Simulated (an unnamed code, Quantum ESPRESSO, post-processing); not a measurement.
# honeycomb SiGe, 1 layer: capacitance across a vacuum gap, part 3 of 4

How does the Fermi level of honeycomb SiGe, 1 layer move as charge is added against a counter-electrode?

Quantum ESPRESSO 7.5; plane-wave DFT, PBEsol, GBRV ultrasoft pseudopotentials; geometry by the unnamed code with PAW datasets.

So far. Step 3 (SCF with pw.x: charge -0.0405 e): Gauss's law asks for a slope of 180.95 q/A = -0.545 eV/Å in the gap; the run gives -0.545. Step 4 (Self-consistent run: charge -0.0203 e): The electrode's potential over the Fermi level goes from 2.436 to 3.465 eV, the far face's from 4.302 to 4.368 eV.

**5. SCF with pw.x**

Contents of q2.in:

```
&control
  prefix = 'q2'
  outdir = './out'
  pseudo_dir = './pseudo'
  calculation = 'scf'
  tprnfor = .true.
/
&system
  ibrav = 0
  nat = 2
  ntyp = 2
  ecutwfc = 40
  ecutrho = 200
  occupations = 'smearing'
  smearing = 'fd'
  degauss = 0.004
  assume_isolated = 'esm'
  esm_bc = 'bc3'
  tot_charge = 0.0
/
&electrons
  conv_thr = 1e-08
  mixing_beta = 0.4
  electron_maxstep = 120
  mixing_mode = 'local-TF'
  startingpot = 'file'
/
ATOMIC_SPECIES
  Ge  72.6300  ge_pbesol_v1.4.uspp.F.UPF
  Si  28.0850  si_pbesol_v1.uspp.F.UPF
CELL_PARAMETERS angstrom
  3.94116749013940 0.00000000000000 -0.00000000000000
  -1.97058374506970 3.41315116703008 -0.00000000000000
  -0.00000000000000 -0.00000000000000 16.58000000000000
ATOMIC_POSITIONS crystal
  Ge  0.666666666667 0.333333333333 0.163461514958
  Si  0.333333333333 0.666666666667 0.198420270326
K_POINTS automatic
  24 24 1 0 0 0
```

Started as:

```
$ cp -r out/q1.save out/q2.save
$ OMP_NUM_THREADS=1 mpirun -n 4 pw.x -nk 4 -in q2.in > q2.out
```

Log:

```text
[banner, memory and clock lines left out]
Program PWSCF v.7.5 starts
[...]
Message from routine setup:
[...]
number of electrons       =        18.00
     number of Kohn-Sham states=           13
     kinetic-energy cutoff     =      40.0000  Ry
     charge density cutoff     =     200.0000  Ry
[...]
number of k points=    61  Fermi-Dirac smearing, width (Ry)=  0.0040
[...]
Dense  grid:    71901 G-vectors     FFT dimensions: (  36,  36, 144)
[...]
The initial density is read from file :
[...]
negative rho (up, down):  5.152E-04 0.000E+00
     Starting wfcs are   13 randomized atomic wfcs
[...]
negative rho (up, down):  4.758E-04 0.000E+00
[...]
estimated scf accuracy    <       0.00599640 Ry
[...]
negative rho (up, down):  4.584E-04 0.000E+00
[...]
estimated scf accuracy    <       0.00256211 Ry
[...]
negative rho (up, down):  2.244E-04 0.000E+00
[...]
estimated scf accuracy    <       0.00022710 Ry
[...]
negative rho (up, down):  2.237E-04 0.000E+00
[...]
estimated scf accuracy    <       0.00011083 Ry
[...]
negative rho (up, down):  2.208E-04 0.000E+00
[...]
estimated scf accuracy    <       0.00009049 Ry
[...]
negative rho (up, down):  1.926E-04 0.000E+00
[...]
estimated scf accuracy    <       0.00003598 Ry
[...]
negative rho (up, down):  1.917E-04 0.000E+00
[...]
estimated scf accuracy    <       0.00007880 Ry
[...]
negative rho (up, down):  1.930E-04 0.000E+00
[...]
estimated scf accuracy    <       0.00007619 Ry
[...]
negative rho (up, down):  2.695E-04 0.000E+00
[...]
estimated scf accuracy    <       0.00005249 Ry
[...]
negative rho (up, down):  3.697E-04 0.000E+00
[...]
estimated scf accuracy    <       0.00000841 Ry
[...]
negative rho (up, down):  3.638E-04 0.000E+00
[...]
estimated scf accuracy    <       0.00000852 Ry
[...]
negative rho (up, down):  3.805E-04 0.000E+00
[...]
estimated scf accuracy    <       0.00000121 Ry
[...]
negative rho (up, down):  4.232E-04 0.000E+00
[...]
estimated scf accuracy    <       0.00000167 Ry
[...]
negative rho (up, down):  5.128E-04 0.000E+00
[...]
estimated scf accuracy    <       0.00000051 Ry
[...]
negative rho (up, down):  5.166E-04 0.000E+00
[...]
estimated scf accuracy    <       0.00000050 Ry
[...]
negative rho (up, down):  5.242E-04 0.000E+00
[...]
estimated scf accuracy    <       0.00000013 Ry
[...]
negative rho (up, down):  5.271E-04 0.000E+00
[...]
the Fermi energy is    -4.6434 ev
!    total energy              =    -222.65249949 Ry
     estimated scf accuracy    <          5.5E-09 Ry
     smearing contrib. (-TS)   =      -0.00005448 Ry
     internal energy E=F+TS    =    -222.65244501 Ry
[...]
one-electron contribution =   -1787.52235995 Ry
     hartree contribution      =     900.28390796 Ry
     xc contribution           =     -61.72151395 Ry
     ewald contribution        =     726.30752094 Ry
     convergence has been achieved in  17 iterations
     negative rho (up, down):  5.271E-04 0.000E+00
[...]
Total force =     0.005538     Total SCF correction =     0.000446
[...]
```

Numbers from this step:

```
Fermi energy                                                   : -4.643 eV
vacuum line at the lower end of the cell, over the Fermi level : 4.567 eV
slope of the potential above                                   : 7.30e-4 eV/Å
vacuum line at the upper end of the cell, over the Fermi level : 4.644 eV
```

The run needed 17 iterations to bring the estimated error under 1e-08 Ry.

The electrode's potential over the Fermi level goes from 3.465 to 4.644 eV, the far face's from 4.368 to 4.567 eV.

**6. SCF with pw.x: charge 0.0203 e**

q3.in is the input of step 5 with these lines changed:

```diff
@@ -1,3 +1,3 @@
 &control
-  prefix = 'q2'
+  prefix = 'q3'
   outdir = './out'
@@ -18,3 +18,3 @@
   esm_bc = 'bc3'
-  tot_charge = 0.0
+  tot_charge = 0.0203
 /
```

Started as:

```
$ cp -r out/q2.save out/q3.save
$ OMP_NUM_THREADS=1 mpirun -n 4 pw.x -nk 4 -in q3.in > q3.out
```

Log:

```text
[banner, memory and clock lines left out]
Program PWSCF v.7.5 starts
[...]
Message from routine setup:
[...]
number of electrons       =        17.98
     number of Kohn-Sham states=           13
     kinetic-energy cutoff     =      40.0000  Ry
     charge density cutoff     =     200.0000  Ry
[...]
number of k points=    61  Fermi-Dirac smearing, width (Ry)=  0.0040
[...]
Dense  grid:    71901 G-vectors     FFT dimensions: (  36,  36, 144)
[...]
The initial density is read from file :
[...]
negative rho (up, down):  5.265E-04 0.000E+00
     Starting wfcs are   13 randomized atomic wfcs
[...]
negative rho (up, down):  4.611E-04 0.000E+00
[...]
estimated scf accuracy    <       0.00569196 Ry
[...]
negative rho (up, down):  4.127E-04 0.000E+00
[...]
estimated scf accuracy    <       0.00247614 Ry
[...]
negative rho (up, down):  2.350E-04 0.000E+00
[...]
estimated scf accuracy    <       0.00021809 Ry
[...]
negative rho (up, down):  2.321E-04 0.000E+00
[...]
estimated scf accuracy    <       0.00012143 Ry
[...]
negative rho (up, down):  1.987E-04 0.000E+00
[...]
estimated scf accuracy    <       0.00008781 Ry
[...]
negative rho (up, down):  1.870E-04 0.000E+00
[...]
estimated scf accuracy    <       0.00001691 Ry
[...]
negative rho (up, down):  1.916E-04 0.000E+00
[...]
estimated scf accuracy    <       0.00004386 Ry
[...]
negative rho (up, down):  3.730E-04 0.000E+00
[...]
estimated scf accuracy    <       0.00002726 Ry
[...]
negative rho (up, down):  4.313E-04 0.000E+00
[...]
estimated scf accuracy    <       0.00000578 Ry
[...]
negative rho (up, down):  4.968E-04 0.000E+00
[...]
estimated scf accuracy    <       0.00000617 Ry
[...]
negative rho (up, down):  5.166E-04 0.000E+00
[...]
estimated scf accuracy    <       0.00000020 Ry
[...]
negative rho (up, down):  5.223E-04 0.000E+00
[...]
estimated scf accuracy    <       0.00000018 Ry
[...]
negative rho (up, down):  5.234E-04 0.000E+00
[...]
estimated scf accuracy    <       0.00000017 Ry
[...]
negative rho (up, down):  5.325E-04 0.000E+00
[...]
estimated scf accuracy    <       0.00000023 Ry
[...]
negative rho (up, down):  5.345E-04 0.000E+00
[...]
estimated scf accuracy    <       0.00000001 Ry
[...]
negative rho (up, down):  5.339E-04 0.000E+00
[...]
estimated scf accuracy    <       0.00000001 Ry
[...]
negative rho (up, down):  5.373E-04 0.000E+00
[...]
the Fermi energy is    -5.8440 ev
!    total energy              =    -222.64462519 Ry
     estimated scf accuracy    <          3.9E-09 Ry
     smearing contrib. (-TS)   =      -0.00012560 Ry
     internal energy E=F+TS    =    -222.64449959 Ry
[...]
one-electron contribution =   -1786.20937162 Ry
     hartree contribution      =     898.96918463 Ry
     xc contribution           =     -61.71183355 Ry
     ewald contribution        =     726.30752094 Ry
     convergence has been achieved in  17 iterations
     negative rho (up, down):  5.373E-04 0.000E+00
[...]
Total force =     0.005607     Total SCF correction =     0.000467
[...]
```

This step gave:

```
Fermi energy                                                   : -5.844 eV
vacuum line at the lower end of the cell, over the Fermi level : 4.776 eV
slope of the potential above                                   : 0.2743 eV/Å
vacuum line at the upper end of the cell, over the Fermi level : 5.845 eV
```

The electrode's potential over the Fermi level goes from 4.644 to 5.845 eV, the far face's from 4.567 to 4.776 eV.

**7. Ground state: charge 0.0405 e**

q4.in is the input of step 6 with these lines changed:

```diff
@@ -1,3 +1,3 @@
 &control
-  prefix = 'q3'
+  prefix = 'q4'
   outdir = './out'
@@ -18,3 +18,3 @@
   esm_bc = 'bc3'
-  tot_charge = 0.0203
+  tot_charge = 0.0405
 /
```

Started as:

```
$ cp -r out/q3.save out/q4.save
$ OMP_NUM_THREADS=1 mpirun -n 4 pw.x -nk 4 -in q4.in > q4.out
```

Log:

```text
[banner, memory and clock lines left out]
Program PWSCF v.7.5 starts
[...]
Message from routine setup:
[...]
number of electrons       =        17.96
     number of Kohn-Sham states=           13
     kinetic-energy cutoff     =      40.0000  Ry
     charge density cutoff     =     200.0000  Ry
[...]
number of k points=    61  Fermi-Dirac smearing, width (Ry)=  0.0040
[...]
Dense  grid:    71901 G-vectors     FFT dimensions: (  36,  36, 144)
[...]
The initial density is read from file :
[...]
negative rho (up, down):  5.367E-04 0.000E+00
     Starting wfcs are   13 randomized atomic wfcs
[...]
negative rho (up, down):  4.637E-04 0.000E+00
[...]
estimated scf accuracy    <       0.00536865 Ry
[...]
negative rho (up, down):  4.250E-04 0.000E+00
[...]
estimated scf accuracy    <       0.00235784 Ry
[...]
negative rho (up, down):  2.173E-04 0.000E+00
[...]
estimated scf accuracy    <       0.00020155 Ry
[...]
negative rho (up, down):  2.138E-04 0.000E+00
[...]
estimated scf accuracy    <       0.00011799 Ry
[...]
negative rho (up, down):  2.049E-04 0.000E+00
[...]
estimated scf accuracy    <       0.00007626 Ry
[...]
negative rho (up, down):  1.973E-04 0.000E+00
[...]
estimated scf accuracy    <       0.00006626 Ry
[...]
negative rho (up, down):  2.854E-04 0.000E+00
[...]
estimated scf accuracy    <       0.00002999 Ry
[...]
negative rho (up, down):  3.601E-04 0.000E+00
[...]
estimated scf accuracy    <       0.00001505 Ry
[...]
negative rho (up, down):  4.621E-04 0.000E+00
[...]
estimated scf accuracy    <       0.00000066 Ry
[...]
negative rho (up, down):  4.700E-04 0.000E+00
[...]
estimated scf accuracy    <       0.00000034 Ry
[...]
negative rho (up, down):  5.370E-04 0.000E+00
[...]
estimated scf accuracy    <       0.00000010 Ry
[...]
negative rho (up, down):  5.378E-04 0.000E+00
[...]
estimated scf accuracy    <       0.00000011 Ry
[...]
negative rho (up, down):  5.415E-04 0.000E+00
[...]
estimated scf accuracy    <       0.00000002 Ry
[...]
negative rho (up, down):  5.462E-04 0.000E+00
[...]
the Fermi energy is    -6.9156 ev
!    total energy              =    -222.63513610 Ry
     estimated scf accuracy    <          3.8E-09 Ry
     smearing contrib. (-TS)   =      -0.00016552 Ry
     internal energy E=F+TS    =    -222.63497058 Ry
[...]
one-electron contribution =   -1784.88657100 Ry
     hartree contribution      =     897.64604416 Ry
     xc contribution           =     -61.70196468 Ry
     ewald contribution        =     726.30752094 Ry
     convergence has been achieved in  14 iterations
     negative rho (up, down):  5.462E-04 0.000E+00
[...]
Total force =     0.005663     Total SCF correction =     0.000345
[...]
```

This step gave:

* Fermi energy: -6.916 eV
* vacuum line at the lower end of the cell, over the Fermi level: 4.849 eV
* slope of the potential above: 0.5465 eV/Å
* vacuum line at the upper end of the cell, over the Fermi level: 6.918 eV

The electrode's potential over the Fermi level goes from 5.845 to 6.918 eV, the far face's from 4.776 to 4.849 eV.

**8. Ground state: charge 0.0811 e**

q5.in is the input of step 7 with these lines changed:

```diff
@@ -1,3 +1,3 @@
 &control
-  prefix = 'q4'
+  prefix = 'q5'
   outdir = './out'
@@ -18,3 +18,3 @@
   esm_bc = 'bc3'
-  tot_charge = 0.0405
+  tot_charge = 0.0811
 /
```

Started as:

```
$ cp -r out/q4.save out/q5.save
$ OMP_NUM_THREADS=1 mpirun -n 4 pw.x -nk 4 -in q5.in > q5.out
```

Log:

```text
[banner, memory and clock lines left out]
Program PWSCF v.7.5 starts
[...]
Message from routine setup:
[...]
number of electrons       =        17.92
     number of Kohn-Sham states=           13
     kinetic-energy cutoff     =      40.0000  Ry
     charge density cutoff     =     200.0000  Ry
[...]
number of k points=    61  Fermi-Dirac smearing, width (Ry)=  0.0040
[...]
Dense  grid:    71901 G-vectors     FFT dimensions: (  36,  36, 144)
[...]
The initial density is read from file :
[...]
negative rho (up, down):  5.450E-04 0.000E+00
     Starting wfcs are   13 randomized atomic wfcs
[...]
negative rho (up, down):  4.881E-04 0.000E+00
[...]
estimated scf accuracy    <       0.02007262 Ry
[...]
negative rho (up, down):  6.882E-04 0.000E+00
[...]
estimated scf accuracy    <       0.00907909 Ry
[...]
negative rho (up, down):  2.060E-04 0.000E+00
[...]
estimated scf accuracy    <       0.00076185 Ry
[...]
negative rho (up, down):  1.792E-04 0.000E+00
[...]
estimated scf accuracy    <       0.00048580 Ry
[...]
negative rho (up, down):  7.950E-05 0.000E+00
[...]
estimated scf accuracy    <       0.00014492 Ry
[...]
negative rho (up, down):  6.636E-05 0.000E+00
[...]
estimated scf accuracy    <       0.00035242 Ry
[...]
negative rho (up, down):  1.561E-04 0.000E+00
[...]
estimated scf accuracy    <       0.00015814 Ry
[...]
negative rho (up, down):  3.685E-04 0.000E+00
[...]
estimated scf accuracy    <       0.00000431 Ry
[...]
negative rho (up, down):  3.186E-04 0.000E+00
[...]
estimated scf accuracy    <       0.00000313 Ry
[...]
negative rho (up, down):  4.726E-04 0.000E+00
[...]
estimated scf accuracy    <       0.00000240 Ry
[...]
negative rho (up, down):  5.202E-04 0.000E+00
[...]
estimated scf accuracy    <       0.00000145 Ry
[...]
negative rho (up, down):  5.579E-04 0.000E+00
[...]
estimated scf accuracy    <       0.00000025 Ry
[...]
negative rho (up, down):  5.577E-04 0.000E+00
[...]
estimated scf accuracy    <       0.00000005 Ry
[...]
negative rho (up, down):  5.572E-04 0.000E+00
[...]
estimated scf accuracy    <       0.00000004 Ry
[...]
negative rho (up, down):  5.626E-04 0.000E+00
[...]
estimated scf accuracy    <       0.00000001 Ry
[...]
negative rho (up, down):  5.607E-04 0.000E+00
[...]
the Fermi energy is    -9.0688 ev
!    total energy              =    -222.61125854 Ry
     estimated scf accuracy    <          4.6E-09 Ry
     smearing contrib. (-TS)   =      -0.00025678 Ry
     internal energy E=F+TS    =    -222.61100176 Ry
[...]
one-electron contribution =   -1782.19169606 Ry
     hartree contribution      =     894.95494215 Ry
     xc contribution           =     -61.68176879 Ry
     ewald contribution        =     726.30752094 Ry
     convergence has been achieved in  16 iterations
     negative rho (up, down):  5.607E-04 0.000E+00
[...]
Total force =     0.005307     Total SCF correction =     0.000515
[...]
```

This step gave:

```
Fermi energy                                                   : -9.069 eV
vacuum line at the lower end of the cell, over the Fermi level : 4.965 eV
slope of the potential above                                   : 1.094 eV/Å
vacuum line at the upper end of the cell, over the Fermi level : 9.072 eV
```

The electrode's potential over the Fermi level goes from 6.918 to 9.072 eV, the far face's from 4.849 to 4.965 eV.

Gauss's law asks for a slope of 180.95 q/A = 1.091 eV/Å in the gap; the run gives 1.094.

Each curve counts from the Fermi level of its own run.

The runs together. Potential energy against z:

```csv
z (Å),potential at -0.0405 e (eV),potential at -0.0203 e (eV),potential at 0 e (eV),potential at 0.0203 e (eV),potential at 0.0405 e (eV),potential at 0.0811 e (eV)
-8,4.30,4.37,4.57,4.78,4.85,4.96
-7,4.30,4.37,4.57,4.78,4.85,4.96
-6,4.30,4.37,4.57,4.78,4.85,4.96
-5,4.30,4.37,4.57,4.78,4.85,4.96
-4,4.30,4.37,4.57,4.78,4.85,4.96
-3,4.30,4.37,4.57,4.78,4.85,4.96
-2,4.30,4.37,4.57,4.78,4.85,4.96
-1,4.30,4.37,4.56,4.77,4.85,4.96
0,4.28,4.34,4.54,4.75,4.82,4.94
1,3.94,4.00,4.20,4.41,4.48,4.59
2,-1.09,-1.03,-0.840,-0.639,-0.574,-0.474
3,-13.0,-12.9,-12.7,-12.5,-12.5,-12.4
4,-0.828,-0.761,-0.562,-0.350,-0.274,-0.145
5,3.76,3.94,4.26,4.60,4.81,5.21
6,3.65,4.06,4.62,5.20,5.65,6.56
7,3.14,3.82,4.64,5.49,6.21,7.66
8,2.59,3.54,4.64,5.77,6.76,8.75
```

**9. Potential against charge, and the capacitance**

Numbers from this step:

| Quantity | Value |
| --- | --- |
| mean capacitance (straight-line fit) | 2.162 μF/cm² |
| effective gap ε₀/C | 4.096 Å |

The electrode's potential less the Fermi level by charge of the slab:

```
charge of the slab (1e13 e/cm²)  electrode's potential less the Fermi level (eV)
                          -3.01                                             2.44
                          -1.51                                             3.46
                           0.00                                             4.64
                           1.51                                             5.85
                           3.01                                             6.92
                           6.03                                             9.07
```

The differential capacitance by charge of the slab:

```
charge of the slab (1e13 e/cm²)  differential capacitance (μF/cm²)
                          -2.26                               2.34
                          -0.75                               2.05
                           0.75                               2.01
                           2.26                               2.24
                           4.52                               2.24
```

[end of part 3 of 4]

[Logs are printed without paths, hosts, clocks, repeated set-up lines and the standing remarks that a program may print on its own settings, such as how far it seeks lower states.]

[Hosts, paths, dates, database ids (printed as entryN), source tags and the programs' standing remarks are cut or masked in the printed files.]

[Maps of the electrostatic potential energy from the unnamed code leave out the sawtooth potential of an applied field or a dipole correction, so their vacuum need not be flat; planar profiles and work functions include it.]
